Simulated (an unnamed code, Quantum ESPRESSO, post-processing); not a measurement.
# puckered SnS, 1 layer in an electric field, part 2 of 2

Wanted: polarisability and gap of puckered SnS, 1 layer against a perpendicular field.

Quantum ESPRESSO 7.5; plane-wave DFT, PBE, GBRV ultrasoft pseudopotentials; geometry and cross-check by the unnamed code with PAW datasets.

So far. Step 13 (Band structure: field 0.4 V/Å): Upper empty bands that drop with the field can be states of the vacuum, held by the sawtooth; they depend on the cell's width. Step 13 (Band structure: field 0.4 V/Å): Along this path the valence top lies near X and the conduction bottom near Y.

### Step 14. Valence density

The density shows how far the electrons spill into the vacuum.

The input, f0.rho.in:

```
&inputpp
  prefix = 'f0'
  outdir = './out'
  filplot = 'f0.rho.dat'
  plot_num = 0
/
```

Command:

```bash
$ OMP_NUM_THREADS=1 mpirun -n 4 pp.x -in f0.rho.in > f0.rho.out
```

Read from the output:

| Item | Value |
| --- | --- |
| electrons by integration | 40.00 e |

Mean over planes. The valence density, planar mean by z:

```
z (Å)  valence density, planar mean (e/Å³)
  4.5                               3.7e-5
  5.0                               1.5e-4
  5.5                               5.9e-4
  6.0                              0.00232
  6.5                              0.00933
  7.0                               0.0360
  7.5                                0.134
  8.0                                0.579
  8.5                                0.887
  9.0                                0.410
  9.5                                0.184
 10.0                                0.159
 10.5                                0.320
 11.0                                0.806
 11.5                                0.760
 12.0                                0.195
 12.5                               0.0518
 13.0                               0.0135
 13.5                              0.00342
 14.0                               8.6e-4
 14.5                               2.1e-4
 15.0                               5.4e-5
```

Valence density in the ca plane at fractional y = 0.000, with atoms of Sn and S within 0.2 Å of it. It is the smooth field of the valence electrons, not physical close to the nuclei.

Values in e/Å³, 6 rows by 16 columns, each cell a mean:
```
0.0 0.0 0.0 0.0 0.0 0.0 0.1 1.5 2.1 0.5 0.9 0.6 0.0 0.0 0.0 0.0
0.0 0.0 0.0 0.0 0.0 0.0 0.0 0.1 0.1 0.1 0.5 0.2 0.0 0.0 0.0 0.0
0.0 0.0 0.0 0.0 0.0 0.0 0.0 0.0 0.0 0.0 0.1 0.1 0.0 0.0 0.0 0.0
0.0 0.0 0.0 0.0 0.0 0.0 0.0 0.1 0.1 0.0 0.1 0.0 0.0 0.0 0.0 0.0
0.0 0.0 0.0 0.0 0.0 0.0 0.1 0.9 1.3 0.2 0.3 0.2 0.0 0.0 0.0 0.0
0.0 0.0 0.0 0.0 0.0 0.0 0.1 4.2 6.0 0.5 0.9 0.6 0.0 0.0 0.0 0.0
```
Columns run along c (16.0 Å, from fractional 0.03 to 0.84 of the cell), rows up along a (4.3 Å). Atoms in or near the plane, at fractional coordinates: Sn at (0.43, 0.04), S at (0.56, 0.96).

The density integrates to 40.000 electrons, as the 40 of the input ask.

### Step 15. Valence density

The input, f2.rho.in:

```
&inputpp
  prefix = 'f2'
  outdir = './out'
  filplot = 'f2.rho.dat'
  plot_num = 0
/
```

Command:

```bash
$ OMP_NUM_THREADS=1 mpirun -n 4 pp.x -in f2.rho.in > f2.rho.out
```

### Step 16. Charge moved by a field of 0.2 V/Å

Numbers from this step:

```
largest charge moved across a plane : 0.001113 e/Å²
dipole step                         : -1.072 eV
```

The planar mean oscillates, so the rows of the table below give means over windows of 1 Å about each position, cut where the curve ends. Its maxima inside the range that stand out by 2 % of the span (Å: e/Å³): 7.3: 7.5e-4, 9.4: 1.5e-4, 11.1: 2.3e-4. Its minima: 8.5: -2.3e-4, 10.3: -1.5e-4, 12.3: -7.6e-4.

Table of planar mean by z; means over each step:

z (Å), planar mean (e/Å³) and a bar from the least value:
```
        2    0.00000 ##############
        3    0.00000 ##############
        4    0.00000 ##############
        5    0.00003 ###############
        6    0.00018 ###################
        7    0.00061 ##############################
        8    0.00025 #####################
        9   -0.00003 #############
       10   -0.00005 #############
       11    0.00011 #################
       12   -0.00056 
       13   -0.00044 ###
       14   -0.00009 ############
       15   -0.00001 ##############
       16    0.00000 ##############
       17    0.00000 ##############
       18    0.00000 ##############
```

The running integral, electrons below z oscillates, so the rows of the table below give means over windows of 0.5 Å about each position, cut where the curve ends. Its maxima inside the range that stand out by 2 % of the span (Å: e/Å²): 8.18: 0.00111, 9.71: 0.00106, 11.35: 0.00111. Its minima: 9.06: 9.9e-4, 10.47: 9.9e-4.

The running integral, electrons below z by z; means over each step:

z (Å), running integral, electrons below z (e/Å²) and a bar:
```
      2.5    0.00000 
      3.0    0.00000 
      3.5    0.00000 
      4.0    0.00000 
      4.5    0.00001 
      5.0    0.00001 
      5.5    0.00004 #
      6.0    0.00010 ###
      6.5    0.00024 #######
      7.0    0.00051 ##############
      7.5    0.00085 ########################
      8.0    0.00108 ##############################
      8.5    0.00106 ##############################
      9.0    0.00100 ############################
      9.5    0.00104 #############################
     10.0    0.00104 #############################
     10.5    0.00100 ############################
     11.0    0.00106 #############################
     11.5    0.00108 ##############################
     12.0    0.00086 ########################
     12.5    0.00050 ##############
     13.0    0.00023 ######
     13.5    0.00009 ###
     14.0    0.00003 #
     14.5    0.00001 
     15.0    0.00000 
     15.5    0.00000 
     16.0    0.00000 
     16.5    0.00000 
     17.0    0.00000
```

### Step 17. Polarisability from the dipole between 0 and 0.1 V/A

Read from the output:

* change of slope in the vacuum: 0.09999 eV/Å
* polarisability a cell: 7.508 Å³
* sheet polarisability 4πα/A: 5.352 Å

Table of change of the potential energy, second field less first by z:

```
z (Å)  change of the potential energy, second field less first (eV)
    0                                                        -0.356
    1                                                        -0.613
    2                                                        -0.513
    3                                                        -0.413
    4                                                        -0.313
    5                                                        -0.214
    6                                                        -0.117
    7                                                       -0.0379
    8                                                       -0.0102
    9                                                      -0.00611
   10                                                        8.1e-4
   11                                                       0.00918
   12                                                        0.0139
   13                                                        0.0636
   14                                                         0.153
   15                                                         0.252
   16                                                         0.351
   17                                                         0.451
   18                                                         0.551
   19                                                         0.639
```

### Step 18. Dipole against field

The dipole along the normal, dipole moment by applied field:

```
applied field (V/Å)  dipole along the normal, dipole moment (e·Å)
              0.000                                             0
              0.100                                        0.0521
              0.200                                         0.104
              0.400                                         0.209
```

### Step 19. Cross-check with the unnamed code: field 0.1 V/Å

As a check, the same structure is run in the unnamed code.

Level of this step: plane-wave DFT, PBE, unnamed-code PAW (unnamed code).

The input, input.yaml:

```yaml
crystal:
  lattice:
    - [4.3306591349, 0.0, 0.0]
    - [0.0, 4.0706264901, 0.0]
    - [0.0, 0.0, 19.6376]
  atoms:
    - { symbol: Sn, position: [0.0420203547, 0.0, 0.4272186469] }
    - { symbol: S, position: [0.4579793555, 0.5, 0.4420671213] }
    - { symbol: S, position: [0.9579795969, 0.0, 0.5579329071] }
    - { symbol: Sn, position: [0.542020693, 0.5, 0.5727813248] }
kpoints:
  mp_grid: { grid: [8, 8, 1] }
hamiltonian:
  xc: pbe
scf:
  occupations: { method: fermi_dirac, width: 0.054 }
  convergence: { dr2_threshold: 1.0e-09 }
efield:
  axis: 3
  dipole_correction: true
  ramp_position: 0.97
  ramp_width: 0.04
  amplitude: 0.1
output:
  write_potential: true
  write_density: true
  volumetric_format: npy
```

Command:

```bash
$ dft run input.yaml --threads 4 --pin off --max-ram 8192MiB --backend cpu --events-out ev --progress --plain --runs-dir out
```

It took 7.9 s on 4 threads; peak memory 0.65 GiB; 30 s of CPU time.

This step gave:

| Property | Result |
| --- | --- |
| free energy | -13854.1996 eV |
| Fermi energy | -0.3499 eV |
| gap by band count | 1.567 eV |
| dipole along the normal | 0.05221 e·Å |

At 0.1 V/Å the unnamed code's dipole is 0.0522 e Å against 0.0521 from pw.x.

### Step 20. Cross-check with the unnamed code: field -0.1 V/Å

input.yaml is the input of step 19 with these lines changed:

```diff
@@ -22,3 +22,3 @@
   ramp_width: 0.04
-  amplitude: 0.1
+  amplitude: -0.1
 output:
```

Wall time 7.9 s (4 threads); peak memory 0.65 GiB; 30 s of CPU time.

This step gave:

| Property | Result |
| --- | --- |
| Fermi energy | -0.3784 eV |
| dipole along the normal | -0.05221 e·Å |

### Step 21. Dipole against field, the unnamed code

The dipole along the normal, dipole moment by applied field:

```
applied field (V/Å)  dipole along the normal, dipole moment (e·Å)
            -0.1000                                       -0.0522
             0.0000                                        6.2e-5
             0.1000                                        0.0522
```

### Step 22. Ground state, with smearing = mp, degauss = 0.002 and eopreg = 0.02

A sensitivity test on the input.

Level of this step: plane-wave DFT, PBE, GBRV ultrasoft pseudopotentials (Quantum ESPRESSO 7.5).

The input, f1.w0.in:

```
&control
  prefix = 'f1.w0'
  outdir = './out'
  pseudo_dir = './pseudo'
  calculation = 'scf'
  tprnfor = .true.
  tefield = .true.
  dipfield = .true.
/
&system
  ibrav = 0
  nat = 4
  ntyp = 2
  ecutwfc = 40
  ecutrho = 200
  occupations = 'smearing'
  smearing = 'mp'
  degauss = 0.002
  edir = 3
  emaxpos = 0.97
  eopreg = 0.02
  eamp = 0.00194469
/
&electrons
  conv_thr = 1e-09
  mixing_beta = 0.4
  electron_maxstep = 120
  mixing_mode = 'plain'
/
ATOMIC_SPECIES
  Sn  118.7100  sn_pbe_v1.4.uspp.F.UPF
  S   32.0600  s_pbe_v1.4.uspp.F.UPF
CELL_PARAMETERS angstrom
  4.33065913494212 0.00000000000000 -0.00000000000000
  0.00000000000000 4.07062649005244 0.00000000000000
  -0.00000000000000 0.00000000000000 19.63760000000000
ATOMIC_POSITIONS crystal
  Sn  0.042020354703 0.000000000000 0.427218646861
  S   0.457979355459 0.500000000000 0.442067121263
  S   0.957979596853 0.000000000000 0.557932907100
  Sn  0.542020692985 0.500000000000 0.572781324776
K_POINTS automatic
  8 8 1 0 0 0
```

Command:

```bash
$ OMP_NUM_THREADS=1 mpirun -n 4 pw.x -nk 4 -in f1.w0.in > f1.w0.out
```

Beside the run it was changed from:

```
                     quantity   this run  unchanged run  difference
dipole along the normal (e·Å)    0.05228        0.05213      1.5e-4
             free energy (eV)  -4990.477      -4990.477           0
               SCF iterations         15             10
```

The free energy moves by +0 meV an atom.

This run starts from superposed atoms, the unchanged one from a saved density, so their iteration counts don't compare.

The physical values in this table move by up to 0.28 %.

### Step 23. By hand

α = Δp/E = (0.05213 − (0.00000)) e Å / 0.1 V/Å = 0.5213 e Å²/V; times e/(4πε₀) = 14.40 V Å this is 7.507 Å³. With A = 17.628 Å², 4πα/A = 5.351 Å.

### Step 24. Results

```yaml
polarisability_along_the_normal_a_cell: 7.51 Å³
sheet_polarisability_4pi_alpha_a: 5.35 Å
dipole_without_a_field: 0 e·Å
kohn_sham_ionisation_potential_upper_face: 4.66 eV
gap_along_the_path_at_0_v_a: 1.52 eV
gap_along_the_path_at_0p2_v_a: 1.51 eV
gap_along_the_path_at_0p4_v_a: 1.51 eV
```

What this shows: The sheet answers a field with a polarisability of 7.51 Å³ a cell, or 4πα/A = 5.35 Å (PBE, GBRV ultrasoft). In pw.x the dipole follows the field linearly over the range tried. A perfect conductor 5.35 Å thick would screen alike; the outer atoms lie 2.86 Å apart. At 0.1 V/Å the sheet takes 0.535 eV off the potential drop. At 0.2 V/Å the gap along the path is unchanged within 0.01 eV. Quantum ESPRESSO and the unnamed code give 7.508 and 7.518 Å³ for the polarisability (pw.x from 0 and 0.1 V/Å, the unnamed code from ±0.1 V/Å), which agree. The ions stay at their zero-field places, so this is the electrons' response alone. Semilocal gaps are too small, and in strong fields empty levels can belong to the vacuum. Spin-orbit coupling is left out; depending on the atoms that carry the levels of interest, it can split and shift them by tens to hundreds of meV.

[Logs are printed without paths, hosts, clocks, repeated set-up lines and the standing remarks that a program may print on its own settings, such as how far it seeks lower states.]

[Hosts, paths, dates, database ids (printed as entryN), source tags and the programs' standing remarks are cut or masked in the printed files.]

[Maps of the electrostatic potential energy from the unnamed code leave out the sawtooth potential of an applied field or a dipole correction, so their vacuum need not be flat; planar profiles and work functions include it.]
